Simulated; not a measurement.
Records of electronic-structure calculations.

```
1T-SiTe2 bilayer (AA) in a perpendicular field
1.0
     3.74537    0.00000    0.00000
    -1.87269    3.24359    0.00000
     0.00000    0.00000   27.82202
Te Si
4 2
Direct
  0.66667 0.33333 0.32348
  0.33333 0.66667 0.44047
  0.66667 0.33333 0.55953
  0.33333 0.66667 0.67652
  0.00000 0.00000 0.38201
  0.00000 0.00000 0.61799
# method: plane-wave DFT, PBE-D4, built-in PAW (and 3 further levels or steps)
# program: unnamed code
# settings of one run: cutoff 420 eV, 18×18×1 k-mesh, smearing width 0.02585 eV, 2 layers, stack 1T-SiTe2 bilayer (AA), PAW set soft 2
# cost: 13 runs, 8.8 min in all on 4 threads of Intel Xeon Platinum 8259CL at 2.50GHz (Skylake/Cascade Lake), shared host (the runs of this entry)
# notes: The program’s warnings: xc potential rough in thin density. There is no gap over 0.03 eV, with or without the field. The field series itself is without spin-orbit coupling.
# gap without field: none
# work function, upper face: 4.72 eV
# equivalent conductor thickness, atoms held: 12.5 Å
# equivalent conductor thickness, atoms relaxed: 12.5 Å
```

[Logs are printed without paths, hosts, clocks, repeated set-up lines and the standing remarks that a program may print on its own settings, such as how far it seeks lower states.]

[Hosts, paths, dates, database ids (printed as entryN), source tags and the programs' standing remarks are cut or masked in the printed files.]

[Maps of the electrostatic potential energy from the program leave out the sawtooth potential of an applied field or a dipole correction, so their vacuum need not be flat; planar profiles and work functions include it.]
